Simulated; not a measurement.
# A hypothetical structure for C3N, part 2 of 2

This structure for C3N is made up. Its elements were placed in a known structure type with a cell scaled to their sizes. What cell does the guess relax to, and how far off was it?

DFT, PBE, plane-wave PAW, files of the set soft_1, scalar-relativistic, no spin, cell and ions relaxed at zero pressure; PAW set soft_1 (the session's first sound run).

So far: Set-up; Relaxation of the guess. The relaxed cell has a = 2.431, c = 50.578 Å (conventional setting).

**3. Bands of the relaxed cell**

A second self-consistent run takes a narrower smearing and the mesh shown in its input; the bands follow along the standard path of the relaxed lattice.

This step: DFT, PBE, plane-wave PAW, files of the set soft_1, scalar-relativistic, no spin, bands and density of states at the relaxed cell; PAW set soft_1.

input.yaml reads:

```yaml
crystal:
  lattice:
    - [1.2154414112, 0.7017354259, 16.8592528753]
    - [-1.2154414112, 0.7017354259, 16.8592528753]
    - [0.0, -1.4034708519, 16.8592528753]
  atoms:
    - { symbol: "N", position: [0.625109926, 0.625109926, 0.625109926] }
    - { symbol: "N", position: [0.374890074, 0.374890074, 0.374890074] }
    - { symbol: C, position: [0.9600131896, 0.9600131896, 0.9600131896] }
    - { symbol: C, position: [0.0399868104, 0.0399868104, 0.0399868104] }
    - { symbol: C, position: [0.8791263196, 0.8791263196, 0.8791263196] }
    - { symbol: C, position: [0.1208736804, 0.1208736804, 0.1208736804] }
    - { symbol: C, position: [0.7875419407, 0.7875419407, 0.7875419407] }
    - { symbol: C, position: [0.2124580593, 0.2124580593, 0.2124580593] }
kpoints:
  mp_grid: { grid: [14, 14, 14] }
  band_path:
    path:
      - [[0.0, 0.0, 0.0], [0.5, 0.0, 0.0], [0.5, 0.16782166, -0.16782166]]
      - [[0.83217834, 0.5, 0.16782166], [0.5, 0.5, 0.5], [0.0, 0.0, 0.0], [0.33391083, 0.0, -0.33391083]]
      - [[0.66608917, 0.33391083, 0.0], [0.5, 0.5, 0.0], [0.66608917, 0.66608917, 0.16782166], [0.5, 0.5, 0.5]]
      - [[0.5, 0.0, 0.0], [0.83217834, 0.33391083, 0.33391083]]
    npoints: 8
scf:
  occupations: { method: fermi_dirac, width: 0.03 }
  n_extra_bands: 12
hamiltonian:
  xc: pbe
  pseudopotentials: { kind: paw, paw: { folder: soft_1 } }
output:
  forces: true
  stress: true
  write_bands: true
  dos: { projected: true }
  write_density: true
  write_potential: true
  elf: true
  volumetric_format: npy
```

Command:

```sh
$ dft run input.yaml --threads 4 --pin off --max-ram 10240MiB --backend cpu --events-out ev --progress --plain --runs-dir out
```

Numbers of over 12 decimals in the logs are rounded to 6 here.

Log:

```text
[...]
Crystal: 8 atoms, lattice volume = 86.277 Å³
Basis set: ecut = 420 eV, 1623 PW (Γ), FFT grids on a1−a2, a2, −a2+a3, exchange–correlation on 36×240×36 points (8 copies of the dense FFT grid, shifted against one another)
Bands: 29, of which v1, the nominal top of the filled ones, is band 17 counted from 1 (16 counted from 0)
Symmetry: 12 space group operations
[...]
k-points: 288 of 2744
[...]
SCF iter   1: F=—  HF=-2274.976396 eV  |F-HF|=—  |Δ(HF+E_count)|=         —  Δρ=1.11e-1  dr2=3.54e1  ethr=3.10e-3  ⟨swp⟩=6.2  Hψ=39343  notcnv=0  defer=95
[...]
SCF iter  11: F=-2270.400635 eV  HF=-2270.400635 eV  |F-HF|=5.95e-9  |Δ(HF+E_count)|=   2.08e-8  Δρ=2.55e-6  dr2=8.11e-9  ethr=2.94e-10  ⟨swp⟩=18.2  Hψ=67572  notcnv=0
SCF 1 converged in 11 iterations: F = -2270.400635 eV  dr2 = 8.11e-9
[...]
NSCF: frozen V_eff on 76 k-points
SCF converged after 11 iterations
Free energy (F): -2270.400635 eV
[...]
Internal energy: -2270.395244 eV  (E = F + TS)
E sigma→0 (E₀):  -2270.397939 eV
Entropy (-TS):   -0.005392 eV (-0.674 meV/atom)
Fermi energy:    6.461976 eV
[...]
--- Forces (eV/Å), atoms counted from 1 ---
  atom   1  N      0.00000000     0.00000000    -0.02270411
  atom   2  N      0.00000000    -0.00000000     0.02270411
  atom   3  C      0.00000000    -0.00000000     0.02569103
  atom   4  C      0.00000000     0.00000000    -0.02569103
  atom   5  C      0.00000000     0.00000000    -0.00047856
  atom   6  C      0.00000000    -0.00000000     0.00047856
  atom   7  C      0.00000000     0.00000000    -0.00225467
  atom   8  C      0.00000000    -0.00000000     0.00225467
  max |Σ_I F_I| component: 1.85e-17 eV/Å
--- Stress (GPa, compression-positive) ---
        0.067130      -0.000000       0.000000
       -0.000000       0.067130       0.000000
        0.000000       0.000000      -0.130592
  P = ⅓ Tr σ = 0.0012 GPa (0.012 kbar)
--- Band table (eV; the first three rows and the last of 288) ---
  k-point 0: bands = [... 13 lower, 2.8826, 2.8830, 2.8830, 7.4076, 9.1320, 9.1779, 10.4097, 10.4097, ... 8 higher]
  k-point 1: bands = [... 13 lower, 2.3895, 2.6169, 2.6174, 7.5704, 9.2657, 9.3596, 10.4102, 10.4210, ... 8 higher]
  k-point 2: bands = [... 13 lower, 1.0945, 1.9591, 1.9597, 7.9960, 9.5849, 9.7918, 10.2224, 10.3591, ... 8 higher]
  k-point 287: bands = [... 13 lower, 2.8826, 2.8830, 2.8830, 7.4515, 8.6253, 10.2292, 10.2386, 10.4093, ... 8 higher]
```

Run time: 22 s. Hardware: 4 threads of Arm Neoverse V1, shared host; peak memory 0.76 GiB.

Reading the cycles: dr2 is the Hartree energy of the density residual (eV), the measure of convergence; HF is the Harris–Foulkes estimate of the energy, which meets the free energy F at convergence.

Numbers from this step:

* free energy: -2270.4006 eV
* energy at zero smearing: -2270.3979 eV
* smearing term TS: 0.005392 eV
* Fermi energy: 6.462 eV
* pressure: 0.001223 GPa

From bands.tsv, the bands that come nearest the Fermi level along the path, at its corners, in eV from the Fermi level:

```tsv
point	band 15	band 16	band 17	band 18	band 19	band 20	band 21	band 22
Γ	-3.58	-3.58	0.95	2.67	2.72	3.95	3.95	3.95
L	-3.08	-3.01	-1.86	-1.76	1.04	1.16	2.20	2.21
B1	-2.73	-2.55	-0.65	-0.59	-0.59	-0.52	7.75	8.04
B	-2.73	-2.55	-0.65	-0.59	-0.59	-0.52	7.75	8.04
Z	-3.58	-3.58	0.99	2.16	3.77	3.78	3.95	3.95
Γ	-3.58	-3.58	0.95	2.67	2.72	3.95	3.95	3.95
X	-2.73	-2.55	-0.64	-0.60	-0.57	-0.54	7.75	8.04
Q	-2.73	-2.55	-0.64	-0.60	-0.57	-0.54	7.75	8.04
F	-3.08	-3.01	-1.86	-1.77	1.04	1.16	2.19	2.22
P1	-3.08	-3.01	-1.86	-1.76	1.04	1.16	2.19	2.22
Z	-3.58	-3.58	0.99	2.16	3.77	3.78	3.95	3.95
L	-3.08	-3.01	-1.86	-1.76	1.04	1.16	2.20	2.21
P	-3.08	-3.01	-1.86	-1.76	1.04	1.16	2.19	2.22
```

Counts of states for the cell as run, both spins, by energy window (eV from the Fermi level):

| from | to | total |
| --- | --- | --- |
| -8 | -7 | 2.49 |
| -7 | -6 | 2.47 |
| -6 | -5 | 1.64 |
| -5 | -4 | 1.12 |
| -4 | -3 | 1.01 |
| -3 | -2 | 0.78 |
| -2 | -1 | 1.31 |
| -1 | 0 | 0.62 |
| 0 | 1 | 0.84 |
| 1 | 2 | 1.76 |
| 2 | 3 | 1.72 |
| 3 | 4 | 2.46 |
| 4 | 5 | 2.45 |
| 5 | 6 | 2.34 |

A further 22.5 states lie below the table's range.

ELF in the ac plane of the cell as run, not the conventional one, at fractional y = 0.040, with atoms of C within 0.2 Å of it. It is the smooth field of the valence electrons, not physical close to the nuclei.

Ten even steps from '0' (0.00) to '9' (0.91), each cell a mean:
```
26873376200147889742000147999752001574368620
20268635641002579997410001478886410026743786
85102686566310025799863100025776664100366347
48740026766652000258998531000256556531013663
53576200257776410003588875200013564465300146
46546751002467763100135787642000135645652001
01455566310024677520001356665310001366667520
10013555542000136764200013566653100014677874
74100134554310001356642000135666531000257898
98631001245531000013565310002466765200002589
89986300012444210000145553100024678752000136
47999852000123432000002455531000257887520001
01479997420001233310000024665200013689974200
00024788864100012332100001356642000147999741
41000257777631000123321000013676420002579986
86310003566565310001333210000246764200026888
77753000135655652000023443100013577642001368
67556520001356456520001244432000146766420014
14653464200014666764200013455420003676665200
00256424642000246778741000245555310147755652
52002553256410002578987410013555663102686357
57410135534663100025899963100145557630037852
42674101366567530001368998630002554587301488
87326630014677875200013799985200146536873015
```
Columns run along a (16.9 Å), rows up along c (16.9 Å). Atoms in or near the plane, at fractional coordinates: C at (0.96, 0.96), C at (0.04, 0.04), C at (0.12, 0.12).

Electrostatic potential energy in the ac plane of the cell as run, not the conventional one, at fractional y = 0.040, with atoms of C within 0.2 Å of it. With pseudopotentials it is smooth inside the atoms' cores, unlike the true potential.

Ten even steps from '0' (-45 eV) to '9' (10 eV), each cell a mean:
```
99830048999998535899999998645799999961027999
99997301699999985578999999985247999998500379
89999973037999999866799999999731489999984004
15899999732589999998668999999996214899999730
30269999997447899999986689999999851158999997
97314899999976689999999755899999998412699999
99974368999999877899999986458999999984137999
99999755799999998778999999854689999999742489
89999997678999999987789999998546899999997436
57999999987789999998767899999975579999999975
76689999999878999999987679999999755899999999
99756899999988889999999876899999997668999999
99986458999999888899999998778999999976789999
99999853589999998888999999987789999998767899
99999997325899999988889999999877899999986568
68999999962158999999888899999987678999999743
22699999998512699999998888999999865789999986
84026999999984126999999887889999997446899999
99720269999999841379999998777899999862268999
99996102799999997425899999986578999998402689
99999851037999999974468999999744699999972026
26999998400489999999755799999986236999999610
00379999984016999999997668999999840269999985
84003899999841379999999975589999997202699999
```
Columns run along a (16.9 Å; values clipped at the 3rd and 97th percentile), rows up along c (16.9 Å). Atoms in or near the plane, at fractional coordinates: C at (0.96, 0.96), C at (0.04, 0.04), C at (0.12, 0.12).

Valence density in the ac plane of the cell as run, not the conventional one, at fractional y = 0.040, with atoms of C within 0.2 Å of it. It is the smooth field of the valence electrons, not physical close to the nuclei.

Values in e/Å³, 13 rows by 16 columns, each cell a mean:
```
0.1 1.0 1.1 0.1 0.1 1.1 0.9 0.1 0.0 0.6 1.3 0.3 0.1 0.8 1.3 0.3
0.4 0.1 0.7 1.1 0.2 0.1 0.7 1.0 0.1 0.0 0.3 1.3 0.5 0.0 0.5 1.4
1.2 0.5 0.0 0.3 1.0 0.3 0.0 0.4 1.0 0.3 0.0 0.2 1.1 0.7 0.1 0.3
0.1 0.8 0.6 0.1 0.2 0.7 0.4 0.0 0.2 0.9 0.4 0.0 0.1 0.9 1.0 0.1
0.2 0.1 0.5 0.5 0.1 0.1 0.5 0.5 0.1 0.1 0.8 0.6 0.0 0.0 0.7 1.3
1.3 0.4 0.0 0.2 0.5 0.1 0.0 0.4 0.6 0.1 0.1 0.6 0.8 0.1 0.0 0.4
0.2 1.3 0.6 0.0 0.1 0.4 0.2 0.0 0.2 0.7 0.2 0.0 0.5 1.1 0.2 0.0
0.0 0.1 1.0 0.9 0.1 0.1 0.3 0.2 0.0 0.1 0.7 0.4 0.0 0.3 1.2 0.5
0.8 0.0 0.1 0.7 1.1 0.2 0.0 0.3 0.3 0.1 0.1 0.7 0.6 0.1 0.2 1.2
1.0 1.0 0.1 0.0 0.5 1.2 0.3 0.0 0.2 0.5 0.1 0.0 0.6 0.9 0.1 0.1
0.1 0.7 1.2 0.2 0.0 0.3 1.2 0.6 0.0 0.2 0.6 0.3 0.0 0.5 1.2 0.3
0.6 0.0 0.5 1.3 0.4 0.0 0.1 1.1 0.8 0.1 0.1 0.8 0.6 0.1 0.4 1.4
1.3 0.9 0.1 0.3 1.3 0.7 0.0 0.1 0.9 1.1 0.1 0.1 0.9 1.0 0.1 0.2
```
Columns run along a (16.9 Å), rows up along c (16.9 Å). Atoms in or near the plane, at fractional coordinates: C at (0.96, 0.96), C at (0.04, 0.04), C at (0.12, 0.12).

**4. Summary of results**

| Quantity | Value |
| --- | --- |
| space group, relaxed | R-3m |
| conventional cell | a = 2.431, b = 2.431, c = 50.578 Å; α = 90.0°, β = 90.0°, γ = 120.0° |
| volume per atom | 10.78 Å³ (guess 11.14) |

**Reading.** C3N relaxes to R-3m with a = 2.431, b = 2.431 and c = 50.578 Å. The guessed volume was 3 % too large. The space group R-3m was held in the relaxation, so the end point is a stationary structure within it and may be a saddle against distortions or other arrangements. Bands cross the Fermi level, so it is a metal or semimetal at this level. On the 14×14×14 mesh with the narrower smearing (relaxed on 13×13×13) the largest force component is 0.026 eV/Å and the largest stress component is 0.131 GPa, against the relaxation's thresholds of 0.015 eV/Å and 0.05 GPa. The cutoff wasn't tested. No dispersion term is used, so weakly bound directions may come out too long. Nothing here tests whether the compound is stable against decomposition.

[Logs are printed without paths, hosts, clocks, repeated set-up lines and the standing remarks that a program may print on its own settings, such as how far it seeks lower states.]

[Hosts, paths, dates, database ids (printed as entryN), source tags and the programs' standing remarks are cut or masked in the printed files.]
